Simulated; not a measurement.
# Magnetoresistance across the layers: Pt(100) / 4 Fe(100) / 1 Pt(100) / 4 Fe(100) / Pt(100), part 2 of 3

How do magnetoresistance and coupling change with the spacer in Pt(100) / 4 Fe(100) / 1 Pt(100) / 4 Fe(100) / Pt(100)?

unnamed code; plane-wave DFT, PBE, PAW files, collinear spin; ballistic transport by layer matching (Landauer), zero bias; PAW set soft_1.

So far. Step 2 (Parallel, 1-layer spacer): The lead's potential steps by 6.8 meV from period to period, small in itself. The program estimates the junction's conductance to 6.4 % from the k-mesh, 0.2 % from the leads' distance from neutral and 8.3 % from their steps.

In doubt: warnings of the run leave room for a lower electronic state (steps 6, 7), so energies may not be the lowest and differences between runs may mislead.

**3. Antiparallel, 1-layer spacer, alignment antiparallel**

The second film's moments are reversed.

The input, input.yaml:

```yaml
crystal:
  lattice:
    - [2.7731313745, 0.0, 0.0]
    - [0.0, 2.7731313745, 0.0]
    - [0.0, 0.0, 31.8600959416]
  atoms:
    - { symbol: Pt, position: [0.0, 0.0, 0.0307736048] }
    - { symbol: Pt, position: [0.5, 0.5, 0.0923208143] }
    - { symbol: Pt, position: [0.0, 0.0, 0.1538680238] }
    - { symbol: Pt, position: [0.5, 0.5, 0.2154152333] }
    - { symbol: Fe, position: [0.0, 0.0, 0.2702218321], spin: 3.0 }
    - { symbol: Fe, position: [0.5, 0.5, 0.3182878202], spin: 3.0 }
    - { symbol: Fe, position: [0.0, 0.0, 0.3663538083], spin: 3.0 }
    - { symbol: Fe, position: [0.5, 0.5, 0.4144197964], spin: 3.0 }
    - { symbol: Pt, position: [0.0, 0.0, 0.4692263952] }
    - { symbol: Fe, position: [0.5, 0.5, 0.5240329941], spin: -3.0 }
    - { symbol: Fe, position: [0.0, 0.0, 0.5720989822], spin: -3.0 }
    - { symbol: Fe, position: [0.5, 0.5, 0.6201649703], spin: -3.0 }
    - { symbol: Fe, position: [0.0, 0.0, 0.6682309584], spin: -3.0 }
    - { symbol: Pt, position: [0.5, 0.5, 0.7230375572] }
    - { symbol: Pt, position: [0.0, 0.0, 0.7845847667] }
    - { symbol: Pt, position: [0.5, 0.5, 0.8461319762] }
    - { symbol: Pt, position: [0.0, 0.0, 0.9076791857] }
    - { symbol: Pt, position: [0.5, 0.5, 0.9692263952] }
magnetization:
  spin_polarized: true
kpoints:
  mp_grid: { grid: [15, 15, 1] }
hamiltonian:
  xc: pbe
  pseudopotentials: { kind: paw, paw: { folder: soft_1 } }
scf:
  occupations: { method: fermi_dirac, width: 0.05 }
output:
  transmission:
    leads: [[0, 1]]
    kmesh: [22, 22]
    e_range: [-0.27, 0.27]
    de: 0.036
  write_potential: true
  write_density: true
  volumetric_format: npy
  elf: true
```

The run is started by

```sh
$ dft run input.yaml --threads 8 --pin off --max-ram 15360MiB --backend cpu --events-out ev --progress --plain --runs-dir out
```

Numbers of over 12 decimals in the logs are rounded to 6 here.

Log:

```text
[...]
Crystal: 18 atoms, lattice volume = 245.012 Å³
Basis set: ecut = 420 eV, 4863 PW (Γ)
Bands: 200, of which v1, the nominal top of the filled ones, is band 154 counted from 1 (153 counted from 0)
Symmetry: 8 space group operations
[...]
k-points: 36 of 225
[...]
Starting moments: Σ|m| = 24 μB on 8 of 18 sites
Starting magnetic order: antiferromagnet; an inversion exchanges its spin sublattices: spin-degenerate at every k-point
[...]
SCF iter   1: F=—  HF=-161094.335756 eV  |F-HF|=—  |Δ(HF+E_count)|=         —  Δρ=7.81e-2 (↑7.81e-2 ↓7.81e-2)  dr2=1.80e3  dr2_m=2.89e0  M=0.000 μB ∫|m|=18.335 μB  β_m=0.30  ethr=3.10e-3  ⟨swp⟩=4.3  Hψ=44038  notcnv=0  defer=1033
[...]
SCF iter  23: F=-161091.488864 eV  HF=-161091.488864 eV  |F-HF|=7.54e-8  |Δ(HF+E_count)|=   1.72e-9  Δρ=6.86e-7 (↑6.86e-7 ↓5.84e-7)  dr2=7.57e-8  dr2_m=9.92e-11  M=0.000 μB ∫|m|=22.732 μB  ethr=1.46e-11  ⟨swp⟩=8.8  Hψ=54439  notcnv=0
SCF 1 converged in 23 iterations: F = -161091.488864 eV  dr2 = 7.57e-8
[...]
transmission: 894 of 8892 steps passed
transmission: 1782 of 8892 steps passed
[...]
transmission: 8892 of 8892 steps passed
SCF converged after 23 iterations
Magnetization: 0.0000 μB (154.0000 up, 154.0000 down)
Absolute magnetization: 22.7438 μB (∫|ρ↑−ρ↓|, with the PAW one-centre terms)
[...]
Per-site moments (μB) at R_I (Å): [(-0.012387, 1.143917), (0.010532, 1.143917), (0.045164, 1.143917), (0.306564, 1.083089), (2.757679, 1.026311), (2.533580, 1.026311), (2.532053, 1.026311), (2.747563, 1.026311), (-6.223068409333001e-7, 1.083089), (-2.747561, 1.026311), (-2.532055, 1.026311), (-2.533581, 1.026311), (-2.757678, 1.026311), (-0.306564, 1.083089), (-0.045164, 1.143917), (-0.010532, 1.143917), (0.012387, 1.143917), (-5.657665463244071e-9, 1.143917)]
Free energy (F): -161091.488864 eV
[...]
Internal energy: -161091.309935 eV  (E = F + TS)
E sigma→0 (E₀):  -161091.399400 eV
Entropy (-TS):   -0.178928 eV (-9.940 meV/atom)
Fermi energy:    21.305852 eV
[...]
--- Band table (eV; the first three rows and the last of 72) ---
  k-point 0 ↑: bands = [... 150 lower, 20.8366, 20.9426, 21.0488, 21.0488, 21.1019, 21.1460, 21.2235, 21.2235, ... 42 higher]
  k-point 1 ↑: bands = [... 150 lower, 20.8422, 20.8940, 20.9248, 20.9808, 21.0597, 21.1146, 21.1493, 21.2989, ... 42 higher]
  k-point 2 ↑: bands = [... 150 lower, 20.8130, 20.8222, 20.9192, 21.0351, 21.0810, 21.2382, 21.2435, 21.3018, ... 42 higher]
  k-point 35 ↓: bands = [... 150 lower, 21.7474, 21.7871, 22.2295, 22.5128, 22.5274, 22.9478, 22.9483, 22.9915, ... 42 higher]
--- Transmission ---
  basis      : 69 plane waves across, 57 finite elements along
  points     : 78, standing for a mesh of 22 x 22
[...]
filled         : 14.9 meV over the level at which it is neutral
    channels       : 1.969008e0 up, 1.969008e0 down
[...]
slowest decay  : 0.0267 /Å at (0.4545, 0.4091)
  junction   : crystal 0 to crystal 0, -0.70 to 29.20 Å
    transmission   : 2.485430e-1 up, 2.485472e-1 down
[...]
resistance     : 3.3926e-3 Ω µm² beyond half of each lead's own
```

Wall time 5.2 min (8 threads of Intel Xeon at 2.70GHz, shared host); peak memory 3.8 GiB.

Numbers from this step:

```
free energy                                                                : -161091.4889 eV
energy at zero smearing                                                    : -161091.3994 eV
Fermi energy                                                               : 21.31 eV
absolute magnetization                                                     : 22.74 μB
step of the lead's potential                                               : 7.1 meV
estimated errors of the lead's conductance                                 : 0, 7.4, 2.9 % (band edges, k-mesh, distance from neutral)
lead conductance per cell                                                  : 2.057 G₀
conductance of the junction                                                : 2.58e14 S/m²
junction conductance per cell                                              : 0.2561 G₀
estimated errors of the junction's conductance                             : 0.2, 0.1, 9.7, 10.4, 0.8 % (energy step, band edges, k-mesh, leads' steps, distance from neutral)
area resistance that the stack adds (contact term taken off, spin by spin) : 3.393 fΩ m²
```

Per spin. The transmission, zone mean by energy, zero at the Fermi level:

| energy (eV) | T up | T down |
| --- | --- | --- |
| -0.270 | 0.181 | 0.181 |
| -0.234 | 0.209 | 0.210 |
| -0.198 | 0.204 | 0.204 |
| -0.162 | 0.225 | 0.224 |
| -0.126 | 0.243 | 0.244 |
| -0.090 | 0.234 | 0.234 |
| -0.054 | 0.246 | 0.251 |
| -0.018 | 0.253 | 0.253 |
| 0.018 | 0.249 | 0.249 |
| 0.054 | 0.267 | 0.267 |
| 0.090 | 0.281 | 0.281 |
| 0.126 | 0.276 | 0.276 |
| 0.162 | 0.257 | 0.257 |
| 0.198 | 0.238 | 0.238 |
| 0.234 | 0.231 | 0.231 |
| 0.270 | 0.229 | 0.229 |

Transmission over k1 and k2. At -0.0180 eV from the Fermi level (the log's summary may quote the solved energy on the other side of it), spin up.

Ten even steps from '_' (0.000) to '@' (0.985):
```
==..______________________________________..
____::__::__________==__==__________::__::__
______..............______..............____
____::....::::--::--::__::--::--::::....::__
______..::--==++++__--__--__++++==--::..____
______..::==**##%%%%::__::%%%%##**==::..____
______..--++##@@##%%%%__%%%%##@@##++--..____
______..::++%%##@@%%##++##%%@@##%%++::..____
______..--__%%%%%%++==__==++%%%%%%__--..____
____==__::--::%%##==______==##%%::--::__==__
________________++__________++______________
____==__::--::%%##==______==##%%::--::__==__
______..--__%%%%%%++==__==++%%%%%%__--..____
______..::++%%##@@%%##++##%%@@##%%++::..____
______..--++##@@##%%%%__%%%%##@@##++--..____
______..::==**##%%%%::__::%%%%##**==::..____
______..::--==++++__--__--__++++==--::..____
____::....::::--::--::__::--::--::::....::__
______..............______..............____
____::__::__________==__==__________::__::__
==..______________________________________..
--==______________________________________==
```
Columns: k1 (b1) from -0.5 to 0.455; rows upwards: k2 (b2) from -0.5 to 0.455.

Transmission over k1 and k2. At -0.0180 eV from the Fermi level (the log's summary may quote the solved energy on the other side of it), spin down.

Values, 12 rows by 16 columns, each cell a mean:
```
0.206 0.092 0.052 0.105 0.029 0.004 0.001 0.189 0.108 0.118 0.001 0.011 0.032 0.114 0.061 0.086
0.019 0.086 0.117 0.163 0.182 0.207 0.173 0.173 0.054 0.185 0.165 0.212 0.174 0.152 0.118 0.061
0.020 0.058 0.142 0.270 0.422 0.571 0.469 0.304 0.091 0.308 0.545 0.538 0.386 0.225 0.118 0.042
0.008 0.007 0.144 0.397 0.662 0.810 0.809 0.680 0.248 0.729 0.809 0.789 0.610 0.307 0.086 0.011
0.003 0.027 0.117 0.297 0.600 0.790 0.744 0.527 0.283 0.557 0.805 0.780 0.454 0.275 0.079 0.018
0.022 0.163 0.083 0.130 0.127 0.395 0.424 0.090 0.033 0.132 0.514 0.276 0.150 0.096 0.134 0.112
0.017 0.161 0.144 0.261 0.395 0.770 0.619 0.297 0.080 0.361 0.701 0.696 0.320 0.246 0.170 0.104
0.003 0.001 0.123 0.382 0.710 0.809 0.827 0.735 0.411 0.748 0.847 0.800 0.632 0.289 0.072 0.002
0.015 0.023 0.144 0.338 0.542 0.718 0.693 0.432 0.107 0.501 0.728 0.679 0.497 0.273 0.094 0.026
0.026 0.106 0.142 0.201 0.282 0.361 0.279 0.232 0.072 0.234 0.306 0.354 0.261 0.177 0.148 0.068
0.039 0.081 0.078 0.160 0.072 0.059 0.040 0.225 0.109 0.157 0.042 0.064 0.078 0.164 0.084 0.055
0.364 0.146 0.017 0.028 0.021 0.007 0.001 0.033 0.027 0.021 0.001 0.013 0.018 0.031 0.011 0.233
```
Columns: k1 (b1) from -0.5 to 0.455; rows upwards: k2 (b2) from -0.5 to 0.455.

Spin density in the ca plane at fractional y = 0.000, with atoms of Pt and Fe within 0.2 Å of it.

Ten even steps from '0' (-5.1 e/Å³) to '9' (5.1 e/Å³), each cell a mean:
```
55555568755455577555455555555554422345544312
55555555555445555555554455555554444445554444
55555555554444555544554455555555544455555444
55555555444544455444555555555555555555555555
55555555544444555544555555555555544555555544
55555555554445555554554455555555444455554444
55555567655445566555454555555554433445554323
55555579855455689655455555555554410345544201
```
Columns run along c (16.0 Å, from fractional 0.19 to 0.69 of the cell), rows up along a (2.8 Å). Atoms in or near the plane, at fractional coordinates: Fe at (0.27, 0.00), Fe at (0.37, 0.00), Pt at (0.47, 0.00), Fe at (0.57, 0.00), Fe at (0.67, 0.00).

Electrostatic potential energy in the ca plane at fractional y = 0.000, with atoms of Pt and Fe within 0.2 Å of it. With pseudopotentials it is smooth inside the atoms' cores, unlike the true potential.

Ten even steps from '0' (-49 eV) to '9' (24 eV), each cell a mean:
```
62002799999610027999984113799962126999940004
85225899999842259999996446999985458999973236
98778999999987789999999889999998889999998779
99999999999999999999999999999999999999999999
99889999999998899999999999999999999999999889
96446999999864479999998667999987568999985458
73003799999620038999985224899963236999951015
61001699999500027999973113799952125999840003
```
Columns run along c (16.0 Å, from fractional 0.00 to 0.50 of the cell; values clipped at the 3rd and 97th percentile), rows up along a (2.8 Å). Atoms in or near the plane, at fractional coordinates: Pt at (0.03, 0.00), Pt at (0.15, 0.00), Fe at (0.27, 0.00), Fe at (0.37, 0.00), Pt at (0.47, 0.00).

Valence density in the ca plane at fractional y = 0.000, with atoms of Pt and Fe within 0.2 Å of it. It is the smooth field of the valence electrons, not physical close to the nuclei.

Ten steps, logarithmic in the rise over the least value, from '0' (0 e/Å³) to '9' (28 e/Å³), each cell a mean:
```
47775200037974100168861000025776410000267763
35653100014642000135531000013565210000145642
12321000001111000011110010001232100000123321
01110000000000000000000111000111001110001110
11211000000100000001000111001121100110011210
24542100012431000123320000012453200000134431
46764100026863100157751000025676310000257753
57875200048984100269971000026777410000367764
```
Columns run along c (16.0 Å, from fractional 0.44 to 0.95 of the cell), rows up along a (2.8 Å). Atoms in or near the plane, at fractional coordinates: Pt at (0.47, 0.00), Fe at (0.57, 0.00), Fe at (0.67, 0.00), Pt at (0.78, 0.00), Pt at (0.91, 0.00).

The conductance of the junction is 2.6e14 S/m², 46 % under the 4.8e14 S/m² of the last finished run.

**4. Magnetoresistance, 1-layer spacer**

This step: plane-wave DFT, PBE, PAW files, collinear spin; ballistic transport by layer matching (Landauer), zero bias; (parallel - antiparallel) / antiparallel conductance; PAW set soft_1.

Numbers from this step:

```yaml
parallel: 4.82e14
antiparallel: 2.58e14
magnetoresistance: 86.59 %
```

Parallel films pass 0.482 and antiparallel ones 0.258×10¹⁵ S/m², a magnetoresistance of 87 %: one spin passes both films easily only when they are parallel.

**5. Coupling energy, 1-layer spacer**

This step: plane-wave DFT, PBE, PAW files, collinear spin; ballistic transport by layer matching (Landauer), zero bias; (E parallel - E antiparallel) / 2A, printed in mJ/m^2; PAW set soft_1.

This step gave:

```
E parallel less E antiparallel : 0.04080 eV
coupling of the two films      : 42.50 mJ/m²
```

The antiparallel state lies lower, by 41 meV per cell.

**6. Parallel, 2-layer spacer, spacer layers 2**

The spacer grows to 2 layers, parallel moments first.

This step: plane-wave DFT, PBE, PAW files, collinear spin; ballistic transport by layer matching (Landauer), zero bias; PAW set soft_1.

System of this step: Pt(100) / 4 Fe(100) / 2 Pt(100) / 4 Fe(100) / Pt(100). The cell holds 18 atoms: 10 Pt and 8 Fe. Its edges and angles: a = 2.773 Å, b = 2.773 Å, c = 31.860 Å, α = 90.0°, β = 90.0°, γ = 90.0°. It derives from Pt and Fe. Regions: lead, 8 atoms (8 Pt); films, 10 atoms (8 Fe and 2 Pt). The structure is stacked along c, and the current runs across the ab planes.

input.yaml: that of step 3 with these lines changed.

```diff
@@ -15,7 +15,7 @@
     - { symbol: Pt, position: [0.0, 0.0, 0.4692263952] }
-    - { symbol: Fe, position: [0.5, 0.5, 0.5240329941], spin: -3.0 }
-    - { symbol: Fe, position: [0.0, 0.0, 0.5720989822], spin: -3.0 }
-    - { symbol: Fe, position: [0.5, 0.5, 0.6201649703], spin: -3.0 }
-    - { symbol: Fe, position: [0.0, 0.0, 0.6682309584], spin: -3.0 }
-    - { symbol: Pt, position: [0.5, 0.5, 0.7230375572] }
+    - { symbol: Pt, position: [0.5, 0.5, 0.5307736048] }
+    - { symbol: Fe, position: [0.0, 0.0, 0.5855802036], spin: 3.0 }
+    - { symbol: Fe, position: [0.5, 0.5, 0.6336461917], spin: 3.0 }
+    - { symbol: Fe, position: [0.0, 0.0, 0.6817121798], spin: 3.0 }
+    - { symbol: Fe, position: [0.5, 0.5, 0.7297781679], spin: 3.0 }
     - { symbol: Pt, position: [0.0, 0.0, 0.7845847667] }
@@ -42,2 +42 @@
   volumetric_format: npy
-  elf: true
```

Log:

```text
[...]
Crystal: 18 atoms, lattice volume = 245.012 Å³
Basis set: ecut = 420 eV, 4863 PW (Γ)
Bands: 200, of which v1, the nominal top of the filled ones, is band 154 counted from 1 (153 counted from 0)
Symmetry: 16 space group operations
[...]
k-points: 36 of 225
[...]
Starting moments: Σ|m| = 24 μB on 8 of 18 sites
[...]
points     : 78, standing for a mesh of 22 x 22
[...]
filled         : 16.6 meV over the level at which it is neutral
    channels       : 1.969008e0 up, 1.969008e0 down
[...]
slowest decay  : 0.0264 /Å at (0.4545, 0.4091)
  junction   : crystal 0 to crystal 0, 0.70 to 30.60 Å
    transmission   : 6.987946e-1 up, 1.567613e-1 down
[...]
resistance     : 1.5306e-3 Ω µm² beyond half of each lead's own
[key lines of the parts left out:]
SCF converged after 24 iterations
Magnetization: 22.4063 μB (165.2031 up, 142.7969 down)
Free energy (F): -161091.640741 eV
Fermi energy:    21.295711 eV
```

It took 4 min on 8 threads; peak memory 3.6 GiB; 24 min of CPU time.

This step gave:

* free energy: -161091.6407 eV
* energy at zero smearing: -161091.5537 eV
* Fermi energy: 21.30 eV
* magnetization: 22.41 μB
* absolute magnetization: 23.41 μB
* step of the lead's potential: 18 meV
* estimated errors of the lead's conductance: 0, 7.5, 3.3 % (band edges, k-mesh, distance from neutral)
* lead conductance per cell: 2.050 G₀
* conductance of the junction: 4.45e14 S/m²
* junction conductance per cell: 0.4421 G₀
* estimated errors of the junction's conductance: 0, 0.1, 7.9, 859.6, 1.6 % (energy step, band edges, k-mesh, leads' steps, distance from neutral)
* area resistance that the stack adds (contact term taken off, spin by spin): 1.531 fΩ m²

Per spin. The transmission, zone mean by energy, zero at the Fermi level:

| energy (eV) | T up | T down |
| --- | --- | --- |
| -0.270 | 1.16 | 0.166 |
| -0.234 | 1.08 | 0.201 |
| -0.198 | 1.06 | 0.199 |
| -0.162 | 1.04 | 0.211 |
| -0.126 | 0.966 | 0.189 |
| -0.090 | 0.817 | 0.173 |
| -0.054 | 0.766 | 0.151 |
| -0.018 | 0.738 | 0.150 |
| 0.018 | 0.699 | 0.157 |
| 0.054 | 0.667 | 0.171 |
| 0.090 | 0.664 | 0.176 |
| 0.126 | 0.651 | 0.189 |
| 0.162 | 0.643 | 0.220 |
| 0.198 | 0.649 | 0.231 |
| 0.234 | 0.667 | 0.204 |
| 0.270 | 0.667 | 0.213 |

The conductance of the junction is 4.5e14 S/m², 1.7 times the 2.6e14 S/m² of the last finished run. The estimate from the leads' steps, 860 %, is larger still.

**7. Antiparallel, 2-layer spacer, spacer layers 2, alignment antiparallel**

The second film's moments are reversed.

input.yaml: that of step 6 with these lines changed.

```diff
@@ -16,6 +16,6 @@
     - { symbol: Pt, position: [0.5, 0.5, 0.5307736048] }
-    - { symbol: Fe, position: [0.0, 0.0, 0.5855802036], spin: 3.0 }
-    - { symbol: Fe, position: [0.5, 0.5, 0.6336461917], spin: 3.0 }
-    - { symbol: Fe, position: [0.0, 0.0, 0.6817121798], spin: 3.0 }
-    - { symbol: Fe, position: [0.5, 0.5, 0.7297781679], spin: 3.0 }
+    - { symbol: Fe, position: [0.0, 0.0, 0.5855802036], spin: -3.0 }
+    - { symbol: Fe, position: [0.5, 0.5, 0.6336461917], spin: -3.0 }
+    - { symbol: Fe, position: [0.0, 0.0, 0.6817121798], spin: -3.0 }
+    - { symbol: Fe, position: [0.5, 0.5, 0.7297781679], spin: -3.0 }
     - { symbol: Pt, position: [0.0, 0.0, 0.7845847667] }
```

Log:

```text
[...]
Crystal: 18 atoms, lattice volume = 245.012 Å³
Basis set: ecut = 420 eV, 4863 PW (Γ)
Bands: 200, of which v1, the nominal top of the filled ones, is band 154 counted from 1 (153 counted from 0)
Symmetry: 8 space group operations
[...]
k-points: 36 of 225
[...]
Starting moments: Σ|m| = 24 μB on 8 of 18 sites
[...]
points     : 78, standing for a mesh of 22 x 22
[...]
filled         : 15.4 meV over the level at which it is neutral
    channels       : 1.969008e0 up, 1.969008e0 down
[...]
slowest decay  : 0.0264 /Å at (0.4545, 0.4091)
  junction   : crystal 0 to crystal 0, 0.70 to 30.60 Å
    transmission   : 2.685123e-1 up, 2.685058e-1 down
[...]
resistance     : 3.3509e-3 Ω µm² beyond half of each lead's own
[key lines of the parts left out:]
SCF converged after 22 iterations
Magnetization: 0.0000 μB (154.0000 up, 154.0000 down)
Free energy (F): -161091.643391 eV
Fermi energy:    21.301456 eV
```

The job ended after 5.2 min (8 threads; peak memory 3.8 GiB; 33 min of CPU time).

This step gave:

```yaml
free_energy: -161091.6434 eV
energy_at_zero_smearing: -161091.5558 eV
absolute_magnetization: 23.18 μB
step_of_the_lead_s_potential: 17.1 meV
estimated_errors_of_the_lead_s_conductance: 0, 7.4, 3.1 % (band edges, k-mesh, distance from neutral)
lead_conductance_per_cell: 2.055 G₀
conductance_of_the_junction: 2.61e14 S/m²
junction_conductance_per_cell: 0.2589 G₀
estimated_errors_of_the_junction_s_conductance: 1.1, 0.1, 8.4, 21, 1.5 % (energy step, band edges, k-mesh, leads' steps, distance from neutral)
area_resistance_that_the_stack_adds_contact_term_taken_off_spin_by_spin: 3.351 fΩ m²
```

Per spin. Table of transmission, zone mean by energy, zero at the Fermi level:

| energy (eV) | T up | T down |
| --- | --- | --- |
| -0.270 | 0.162 | 0.162 |
| -0.234 | 0.191 | 0.191 |
| -0.198 | 0.189 | 0.189 |
| -0.162 | 0.181 | 0.181 |
| -0.126 | 0.191 | 0.192 |
| -0.090 | 0.226 | 0.227 |
| -0.054 | 0.249 | 0.254 |
| -0.018 | 0.258 | 0.258 |
| 0.018 | 0.269 | 0.269 |
| 0.054 | 0.273 | 0.273 |
| 0.090 | 0.277 | 0.277 |
| 0.126 | 0.264 | 0.264 |
| 0.162 | 0.253 | 0.252 |
| 0.198 | 0.230 | 0.230 |
| 0.234 | 0.226 | 0.226 |
| 0.270 | 0.231 | 0.231 |

The conductance of the junction is 2.6e14 S/m², 41 % under the 4.5e14 S/m² of the last finished run.

**8. Magnetoresistance, 2-layer spacer**

This step: plane-wave DFT, PBE, PAW files, collinear spin; ballistic transport by layer matching (Landauer), zero bias; (parallel - antiparallel) / antiparallel conductance; PAW set soft_1.

Numbers from this step:

```
parallel          : 4.45e14
antiparallel      : 2.61e14
magnetoresistance : 70.75 %
```

Parallel films pass 0.445 and antiparallel ones 0.261×10¹⁵ S/m², a magnetoresistance of 71 %: one spin passes both films easily only when they are parallel.

**9. Coupling energy, 2-layer spacer**

This step: plane-wave DFT, PBE, PAW files, collinear spin; ballistic transport by layer matching (Landauer), zero bias; (E parallel - E antiparallel) / 2A, printed in mJ/m^2; PAW set soft_1.

Numbers from this step:

| Item | Value |
| --- | --- |
| E parallel less E antiparallel | 0.002089 eV |
| coupling of the two films | 2.176 mJ/m² |

The antiparallel state lies lower, by 2.1 meV per cell.

[end of part 2 of 3]

[Logs are printed without paths, hosts, clocks, repeated set-up lines and the standing remarks that a program may print on its own settings, such as how far it seeks lower states.]

[Hosts, paths, dates, database ids (printed as entryN), source tags and the programs' standing remarks are cut or masked in the printed files.]
